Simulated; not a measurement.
**Cs3As (model cell, started as anti-ReO3 type): phonon inputs changed**

Aim: a phonon run on Cs3As (model cell, started as anti-ReO3 type) at the usual settings, then tests of other inputs against it.

Method: DFT PBEsol, scalar-relativistic, plane waves, PAW.

The structure was built from a prototype and need not be the compound's stable phase.

## Step 1: Starting point

It takes space group Pm-3m (No. 221, cubic). Conventional cell: a = 7.099 Å, b = 7.099 Å, c = 7.099 Å, α = 90.00°, β = 90.00°, γ = 90.00°. As has 6 Cs at 3.55 Å nearest. Cs has 2 As at 3.55 Å nearest. Farther neighbours are not listed.

As a file:

```cif
data_structure
_symmetry_space_group_name_H-M 'Pm-3m'
_symmetry_Int_Tables_number 221
_cell_length_a 7.0988
_cell_length_b 7.0988
_cell_length_c 7.0988
_cell_angle_alpha 90.000
_cell_angle_beta 90.000
_cell_angle_gamma 90.000
_cell_volume 357.73
loop_
_atom_site_label
_atom_site_type_symbol
_atom_site_symmetry_multiplicity
_atom_site_Wyckoff_symbol
_atom_site_fract_x
_atom_site_fract_y
_atom_site_fract_z
_atom_site_occupancy
As1 As 1 a 0.00000 0.00000 0.00000 1
Cs1 Cs 3 d 0.50000 0.00000 0.00000 1
```

## Step 2: Linear response at the zone centre

The cell comes from relaxations at this level that are not shown. The zone centre is the only wavevector solved here; it holds the modes that light can see, as far as symmetry allows. No field response is asked, since the mesh shows no gap.

File input.yaml:

```yaml
crystal:
  lattice:
    - [7.0987777481, 0.0, 0.0]
    - [0.0, 7.0987777481, 0.0]
    - [0.0, 0.0, 7.0987777481]
  atoms:
    - { symbol: As, position: [0.0, 0.0, 0.0] }
    - { symbol: Cs, position: [0.5, 0.0, 0.0] }
    - { symbol: Cs, position: [0.0, 0.5, 0.0] }
    - { symbol: Cs, position: [0.0, 0.0, 0.5] }
kpoints:
  mp_grid: { grid: [6, 6, 6] }
hamiltonian:
  xc: pbesol
scf:
  occupations: { method: methfessel_paxton, width: 0.15 }
output:
  eigenvalues: true
phonons:
  method: dfpt
```

Started as:

```sh
dft run input.yaml --threads 4 --pin off --max-ram 7168MiB --backend cpu --events-out ev --progress --plain --runs-dir out
```

Numbers of over 12 decimals in the logs are rounded to 6 here.

What it wrote:

```text
zone centre: on kpoints.mp_grid the ground state, and the responses unless they are solved on pairs of k-points, stand on 64 of the mesh's 216 k-points, reduced under 8 symmetry operations, with k and −k counted as one. Each operation leaves every solved displacement unchanged or reverses it
Engine: dft, aarch64-unknown-linux-gnu
Pseudopotentials: kind: paw
Pseudopotential: As, paw, valence charge 15, recommended cutoff 420 eV (normal), As.paw
Pseudopotential: Cs, paw, valence charge 9, recommended cutoff 420 eV (normal), Cs.paw
Functional definition: PBEsol
  exchange = pbesol_x
  correlation = pbesol_c
Crystal: 4 atoms, lattice volume = 357.726 Å³
Basis set: ecut = 420 eV, 6979 PW (Γ), exchange–correlation on 96×96×96 points (8 copies of the dense FFT grid, shifted against one another)
Bands: 26, of which v1, the nominal top of the filled ones, is band 21 counted from 1 (20 counted from 0)
Symmetry: 48 space group operations
k-points: 64 of 216 (irreducible under 8 space group operations)
Non-local potential: As, projectors of the file, l = 0: 2, l = 1: 2, l = 2: 3, l = 3: 1
Non-local potential: Cs, projectors of the file, l = 0: 3, l = 1: 2, l = 2: 2, l = 3: 2
PAW form: soft (Blöchl's): semilocal exchange-correlation on the pseudo side does not see the compensation charge
PAW frozen core: As, regenerated for the run's functional, and the local potential with it (the file was generated under x = pbe(κ = 0.804, μ = 0.219515), c = pbe(β = 0.066725))
PAW frozen core: Cs, regenerated for the run's functional, and the local potential with it (the file was generated under x = pbe(κ = 0.804, μ = 0.219515), c = pbe(β = 0.066725))
PAW one-centre angular grid: As, 590 points (default); XC on 64 Gauss nodes
PAW one-centre angular grid: Cs, 194 points (default); XC on 64 Gauss nodes
Initial density: superposition of atomic densities (neutral atoms: chi_scale 0, normalization atom), corrected by the library's trained network
Initial wavefunctions: pseudopotential atomic-orbital guess
Functional: x = pbesol(κ = 0.804, μ = 0.123457), c = pbesol(β = 0.046)
SCF iter   1: F=—  HF=-21570.932963 eV  |F-HF|=—  |Δ(HF+E_count)|=         —  Δρ=1.72e-3  dr2=3.07e-2  ethr=1.77e-3  ⟨swp⟩=7.3  Hψ=7710  notcnv=0
preconditioner: auto → LDOS  [metal: Δε(μ)=0.029 eV  Ē_g=8.972 eV  σ=0.150 eV  W_gap=0.16  n_scr=32 (ndim 8)  ℏωp=10.0 eV  f_vac=0.377  D(μ)=5.84/eV (n_scr^D=26)  β→1.0]
SCF iter   2: F=—  HF=-21570.931149 eV  |F-HF|=—  |Δ(HF+E_count)|=   1.81e-3  S|Δr|=    0.00e0  Δρ=6.76e-4  dr2=5.33e-3  ethr=7.31e-5  ⟨swp⟩=3.0  Hψ=3611  notcnv=0
SCF iter   3: F=—  HF=-21570.931686 eV  |F-HF|=—  |Δ(HF+E_count)|=   5.37e-4  S|Δr|=    0.00e0  Δρ=2.84e-4  dr2=6.77e-4  ethr=1.27e-5  ⟨swp⟩=2.0  Hψ=2620  notcnv=0
SCF iter   4: F=—  HF=-21570.931241 eV  |F-HF|=—  |Δ(HF+E_count)|=   4.45e-4  S|Δr|=    0.00e0  Δρ=1.38e-4  dr2=4.83e-4  ethr=1.61e-6  ⟨swp⟩=2.0  Hψ=3033  notcnv=0
SCF iter   5: F=—  HF=-21570.931183 eV  |F-HF|=—  |Δ(HF+E_count)|=   5.84e-5  S|Δr|=    0.00e0  Δρ=5.13e-5  dr2=4.16e-5  ethr=1.15e-6  ⟨swp⟩=3.0  Hψ=3033  notcnv=0
SCF iter   6: F=—  HF=-21570.931193 eV  |F-HF|=—  |Δ(HF+E_count)|=   1.03e-5  S|Δr|=    0.00e0  Δρ=1.40e-5  dr2=5.83e-6  ethr=9.92e-8  ⟨swp⟩=2.0  Hψ=1807  notcnv=0
SCF iter   7: F=—  HF=-21570.931193 eV  |F-HF|=—  |Δ(HF+E_count)|=   2.31e-7  S|Δr|=    0.00e0  Δρ=3.48e-6  dr2=1.03e-7  ethr=1.39e-8  ⟨swp⟩=2.0  Hψ=1902  notcnv=0
SCF iter   8: F=—  HF=-21570.931277 eV  |F-HF|=—  |Δ(HF+E_count)|=   8.42e-5  S|Δr|=    0.00e0  Δρ=9.62e-7  dr2=6.52e-9  ethr=2.46e-10  ⟨swp⟩=3.2  Hψ=2890  notcnv=0
SCF iter   9: F=—  HF=-21570.931277 eV  |F-HF|=—  |Δ(HF+E_count)|=   3.56e-9  S|Δr|=    0.00e0  Δρ=2.11e-7  dr2=2.61e-10  ethr=1.55e-11  ⟨swp⟩=2.5  Hψ=2557  notcnv=0
SCF iter  10: F=-21570.931277 eV  HF=-21570.931277 eV  |F-HF|=1.09e-11  |Δ(HF+E_count)|=  6.18e-11  S|Δr|=    0.00e0  Δρ=5.63e-8  dr2=8.77e-12  ethr=1.00e-12  ⟨swp⟩=6.3  Hψ=9949  notcnv=0
SCF 1 converged in 10 iterations: F = -21570.931277 eV  dr2 = 8.77e-12
  greatest PAW one-centre occupation: 0.999 electrons in one spin orbital (limit 2), on the As atom at site 0 (counted from 0), in its partial waves of l = 2
DFPT response loops at Γ: preconditioner auto → none (partly filled bands, converged f_vac=0.365); β = 0.50; Broyden in place of MSR1
SCF converged after 10 iterations
Stability not checked: this state was not tested for a lower state beside it, because cold or Methfessel-Paxton smearing, or corrected tetrahedra, fill the levels in a way that the test cannot read (fill_not_monotonic; see scf.lower_state_search)
Free energy (F): -21570.931277 eV
Harris-Foulkes:  -21570.931277 eV  (|F-HF|=1.09e-11)
Internal energy: -21570.923118 eV  (E = F + TS)
E sigma→0 (E₀):  -21570.929237 eV
Entropy (-TS):   -0.008159 eV (-2.040 meV/atom)
Fermi energy:    2.398659 eV
--- Per-component energies (eV) ---
  E_band       = -574.028084
  E_kinetic    = 529.414671
  E_local      = -4712.061933  (includes V_loc(G=0)·N_el)
  E_nonlocal   = -574.786691
  E_hartree    = 2236.521057
  E_xc         = -595.263212
  E_vxc        = -455.618053  (∫ρ·V_xc dr)
  E_paw        = -16743.443365  (= ΣΔE_a)
  E_vpaw       = 165.981840  (= ΣTr[D̂ρ^β])
  E_aug_tail   = 0.000004  (compensation charges beyond the density's cutoff)
  E_ewald      = -1712.702557
  E_core_change = 1.398909  (= ΣΔE_core)
  E_smearing   = -0.008159  (= −TS)
  E_closure    = 0.000000  (closes the sum)
  Σ components = -21570.931277   (vs F -21570.931277, Δ=0.00e0)
--- Band table (eV; the first three rows and the last of 64) ---
  k-point 0: bands = [... 17 lower, -6.3945, 1.7133, 2.4623, 2.4623, 2.4623, 3.6780, 3.6780, 4.2842, ... 1 higher]
  k-point 1: bands = [... 17 lower, -6.2652, 1.7458, 2.2775, 2.4270, 2.4270, 3.6053, 3.8025, 4.3140, ... 1 higher]
  k-point 2: bands = [... 17 lower, -6.0525, 1.5830, 2.3109, 2.3628, 2.3628, 3.2400, 4.1374, 4.3403, ... 1 higher]
  k-point 63: bands = [... 17 lower, -5.4610, 1.2839, 1.2839, 1.2839, 3.0603, 4.1358, 4.1358, 4.1358, ... 1 higher]
--- Phonons (Γ-DFPT): 3 representative perturbations + reference, on 64 of 216 k-points (Σ response iterations 9) ---
  k mesh reduced under 8 symmetry operations, with k and −k counted as one. Each operation leaves every solved displacement unchanged or reverses it
  ASR residual: 1.294e-4 → 0.000e0 eV/Å²; symmetrization residual: 4.762e-6 eV/Å²
  ASR residual per site (eV/Å²): 1.29e-4 6.12e-6 6.12e-6 6.12e-6
  Γ frequencies (cm⁻¹): 0.00 0.00 0.00 11.64 11.64 11.64 27.34 27.34 27.34 88.50 88.50 88.50
  non-analytic LO–TO correction: not included (Born effective charges unavailable; polar crystals: no LO–TO splitting at Γ)
```

Run time: 55 s. Hardware: 4 threads of Arm Neoverse V2, shared host; peak memory 2.6 GiB.

Numbers from this step:

- volume per atom: 89.43 Å³
- gap on the k-mesh: 0 eV
- sum-rule residual before enforcement: 1.29e-4 eV/Å²
- point group: m-3m
- highest optical mode at the zone centre (no LO-TO term): 88.5 cm⁻¹
- lowest optical zone-centre mode: 11.64 cm⁻¹

Patterns of degenerate modes are one choice out of their space. Modes at Γ, with each element's share of the kinetic energy:

```csv
mode,frequency (cm⁻¹),symmetry,As %,Cs %
1,0.0,acoustic,16,84
2,0.0,acoustic,16,84
3,0.0,acoustic,16,84
4,11.6,T2u,0,100
5,11.6,T2u,0,100
6,11.6,T2u,0,100
7,27.3,T1u,31,69
8,27.3,T1u,31,69
9,27.3,T1u,31,69
10,88.5,T1u,53,47
11,88.5,T1u,53,47
12,88.5,T1u,53,47
```

Displacements in mode 8 (27.3 cm⁻¹), the largest set to 1:
```
As1 -0.25  0.26  1.00
Cs2 -0.17 -0.16 -0.63
Cs3  0.15  0.18 -0.63
Cs4  0.15 -0.16  0.69
```

Displacements in mode 12 (88.5 cm⁻¹), the largest set to 1:
```
As1  0.00  0.06  1.00
Cs2  0.00  0.00  0.07
Cs3  0.00 -0.04  0.07
Cs4  0.00  0.00 -0.70
```

Before it was imposed, the acoustic sum rule was missed by 1.3e-4 eV/Å². Small misses are needed for a sound result but don't prove that mesh and cutoff are converged. The lowest optical mode is real, 11.6 cm⁻¹.

## Step 3: Test: three SCF iterations

The change under test: three SCF iterations. The ground state may not be reached.

Changes to input.yaml since step 2:

```diff
@@ -16,2 +16,3 @@
   occupations: { method: methfessel_paxton, width: 0.15 }
+  max_iter: 3
 output:
```

What it wrote:

```text
zone centre: on kpoints.mp_grid the ground state, and the responses unless they are solved on pairs of k-points, stand on 64 of the mesh's 216 k-points, reduced under 8 symmetry operations, with k and −k counted as one. Each operation leaves every solved displacement unchanged or reverses it
[... 7 set-up lines as in the run before ...]
Crystal: 4 atoms, lattice volume = 357.726 Å³
Basis set: ecut = 420 eV, 6979 PW (Γ), exchange–correlation on 96×96×96 points (8 copies of the dense FFT grid, shifted against one another)
Bands: 26, of which v1, the nominal top of the filled ones, is band 21 counted from 1 (20 counted from 0)
[... 1 set-up line as in the run before ...]
k-points: 64 of 216 (irreducible under 8 space group operations)
[... 10 set-up lines as in the run before ...]
SCF iter   1: F=—  HF=-21570.931968 eV  |F-HF|=—  |Δ(HF+E_count)|=         —  Δρ=1.75e-3  dr2=3.21e-2  ethr=1.77e-3  ⟨swp⟩=6.5  Hψ=18393  notcnv=0
preconditioner: auto → LDOS  [metal: Δε(μ)=0.030 eV  Ē_g=8.972 eV  σ=0.150 eV  W_gap=0.17  n_scr=32 (ndim 8)  ℏωp=10.0 eV  f_vac=0.377  D(μ)=5.82/eV (n_scr^D=26)  β→1.0]
SCF iter   2: F=—  HF=-21570.931170 eV  |F-HF|=—  |Δ(HF+E_count)|=   7.98e-4  S|Δr|=    0.00e0  Δρ=6.32e-4  dr2=4.44e-3  ethr=7.64e-5  ⟨swp⟩=5.7  Hψ=9605  notcnv=0
SCF iter   3: F=—  HF=-21570.931751 eV  |F-HF|=—  |Δ(HF+E_count)|=   5.80e-4  S|Δr|=    0.00e0  Δρ=2.73e-4  dr2=6.90e-4  ethr=1.06e-5  ⟨swp⟩=4.8  Hψ=7556  notcnv=0
Error: did not converge after 3 iterations: onsite_residual = 1.26e-3 (threshold 1.00e-11), under the density mixer `msr1`, which `scf.mixing.algorithm: auto` chose by the deck's other keys (type `scf.mixing.algorithm: msr1` to keep it); raise `scf.max_iter`, which need not help a stalled SCF, or adjust the mixing (`scf.mixing`) or, under a smearing, its width (`scf.occupations.width`, in either direction: another width is another result); this SCF holds its density and magnetisation to the symmetry operations that it keeps, and cannot end on a state that breaks one of them: if the state sought breaks one, re-run with `crystal.symmetry.detect: [rest of the remark cut]
```

It took 6.8 s on 4 threads; peak memory 0.89 GiB.

The run stopped without converging, so none of its numbers is a property of the system.

The fault put into the input: too few SCF iterations.

## Step 4: Test: a typed displacement of 0.0005 Å

The change under test: a typed displacement of 0.0005 Å. A short step drowns in force noise and a long one picks up anharmonic terms. Against the base run the input also has finite displacements, to which this key belongs, in place of linear response, in the unit cell.

Changes to input.yaml since step 3:

```diff
@@ -16,3 +16,2 @@
   occupations: { method: methfessel_paxton, width: 0.15 }
-  max_iter: 3
 output:
@@ -20,2 +19,4 @@
 phonons:
-  method: dfpt
+  method: fd
+  supercell: [1, 1, 1]
+  amplitude: 0.0005
```

What it wrote:

```text
[...]
Crystal: 4 atoms, lattice volume = 357.726 Å³
Basis set: ecut = 420 eV, 6979 PW (Γ), exchange–correlation on 96×96×96 points (8 copies of the dense FFT grid, shifted against one another)
Bands: 26, of which v1, the nominal top of the filled ones, is band 21 counted from 1 (20 counted from 0)
[... 1 set-up line as in the run before ...]
k-points: 20 of 216
[...]
SCF iter   1: F=—  HF=-21570.933267 eV  |F-HF|=—  |Δ(HF+E_count)|=         —  Δρ=1.72e-3  dr2=3.11e-2  ethr=1.77e-3  ⟨swp⟩=7.5  Hψ=2461  notcnv=0
[...]
SCF iter  11: F=-21570.931277 eV  HF=-21570.931277 eV  |F-HF|=3.64e-12  |Δ(HF+E_count)|=  1.46e-11  S|Δr|=    0.00e0  Δρ=1.48e-8  dr2=1.80e-12  ethr=1.00e-12  ⟨swp⟩=7.3  Hψ=2368  notcnv=0
SCF 1 converged in 11 iterations: F = -21570.931277 eV  dr2 = 1.80e-12
[...]
Symmetry: 6 space group operations
k-points: 32 of 216 (time reversal used)
[...]
iter 1 solved again at ethr=5.83e-9 eV; its pass at ethr=3.10e-3 eV (dr2=2.45e-6 eV) is discarded
[...]
SCF iter   8: F=-21570.931277 eV  HF=-21570.931277 eV  |F-HF|=1.09e-11  |Δ(HF+E_count)|=  3.64e-12  S|Δr|=    0.00e0  Δρ=3.91e-9  dr2=1.34e-13  ethr=1.00e-12  ⟨swp⟩=5.0  Hψ=2981  notcnv=0
SCF 2 converged in 8 iterations: F = -21570.931277 eV  dr2 = 1.34e-13
Symmetry: 2 space group operations
k-points: 68 of 216 (time reversal used)
[...]
SCF iter   7: F=-21570.931277 eV  HF=-21570.931277 eV  |F-HF|=0.00e0  |Δ(HF+E_count)|=  7.28e-12  S|Δr|=    0.00e0  Δρ=4.32e-9  dr2=1.59e-13  ethr=1.00e-12  ⟨swp⟩=3.1  Hψ=7459  notcnv=0
SCF 3 converged in 7 iterations: F = -21570.931277 eV  dr2 = 1.59e-13
SCF converged after 11 iterations
[...]
Free energy (F): -21570.931277 eV
[...]
Internal energy: -21570.923118 eV  (E = F + TS)
E sigma→0 (E₀):  -21570.929237 eV
Entropy (-TS):   -0.008159 eV (-2.040 meV/atom)
Fermi energy:    2.398659 eV
[...]
--- Band table (eV; the first three rows and the last of 20) ---
  k-point 0: bands = [... 17 lower, -6.3945, 1.7133, 2.4623, 2.4623, 2.4623, 3.6780, 3.6780, 4.2842, ... 1 higher]
  k-point 1: bands = [... 17 lower, -6.2652, 1.7458, 2.2775, 2.4270, 2.4270, 3.6053, 3.8025, 4.3140, ... 1 higher]
  k-point 2: bands = [... 17 lower, -6.0525, 1.5830, 2.3109, 2.3628, 2.3628, 3.2400, 4.1374, 4.3403, ... 1 higher]
  k-point 19: bands = [... 17 lower, -5.4610, 1.2839, 1.2839, 1.2839, 3.0603, 4.1358, 4.1358, 4.1358, ... 1 higher]
--- Phonons: 2 displaced members + reference (amplitude 0.0005 Å, Σ member SCF iterations 15) ---
  symmetry images taken by strict's conditions (phonons.symmetry_images: auto; settled by no image being taken that strict refuses)
  ASR residual: 2.869e-4 → 0.000e0 eV/Å²; symmetrization residual: 2.240e-4 eV/Å²
  largest component of a force at the reference: 6.8e-30 eV/Å
  ASR residual per site (eV/Å²): 2.57e-4 2.87e-4 2.87e-4 2.87e-4
[...]
density of states and harmonic sums: on the 9×9×9 q-mesh, interpolated from the force constants of a 1×1×1 supercell (no non-analytic term)
  largest difference from the sums on the solved wave vectors: F 8.81e-1 eV, S 1.14e-3 and C_V 2.58e-4 eV/K
  zero-point energy: 0.027911 eV/cell   skipped modes (ω ≤ 0): 3   left out of the sums: 3.43e-4 of the cell's modes: C_V's classical limit lies that fraction below 3 k_B per atom; for a crystal, a wire or a layer, F and S can be off by more, and a phonons.interpolated_qmesh denser along its periods is the remedy for the sampling
```

Run time: 20 s. Hardware: 4 threads; peak memory 0.94 GiB.

Numbers from this step:

```
sum-rule residual before enforcement                    : 2.87e-4 eV/Å²
highest optical mode at the zone centre (no LO-TO term) : 88.49 cm⁻¹
lowest optical zone-centre mode                         : 11.63 cm⁻¹
```

Patterns of degenerate modes are one choice out of their space. The modes at Γ (shares of kinetic energy by element, %):

(Unchanged from step 2.)

With finite displacements and a typed displacement of 0.0005 Å in place of linear response, the modes at Γ move by less than 0.1 cm⁻¹.

## Step 5: What came out

* highest optical mode at the zone centre (no LO-TO term), base: 88.5 cm⁻¹
* lowest optical zone-centre mode, base: 11.6 cm⁻¹
* highest optical mode at the zone centre (no LO-TO term), a typed displacement of 0.0005 Å: 88.5 cm⁻¹
* lowest optical zone-centre mode, a typed displacement of 0.0005 Å: 11.6 cm⁻¹

What this shows: With three SCF iterations the run did not converge: too few SCF iterations. With finite displacements and a typed displacement of 0.0005 Å in place of linear response, the modes at Γ move by less than 0.1 cm⁻¹. With no gap, or one that is small against the smearing, the frequencies hang on the k mesh and the smearing, most of all near Kohn anomalies. An optical mode within 15 cm⁻¹ of zero is at the mercy of small errors in the force constants, and even its sign is uncertain. Spin-orbit coupling is left out, which can matter for the heavy elements here. The starting cell was built on a prototype and not taken from a measurement, so the phase need not exist. These are harmonic frequencies at zero temperature: anharmonic shifts, linewidths and thermal expansion are left out.

[Logs are printed without paths, hosts, clocks, repeated set-up lines and the standing remarks that a program may print on its own settings, such as how far it seeks lower states.]

[Hosts, paths, dates, database ids (printed as entryN), source tags and the programs' standing remarks are cut or masked in the printed files.]
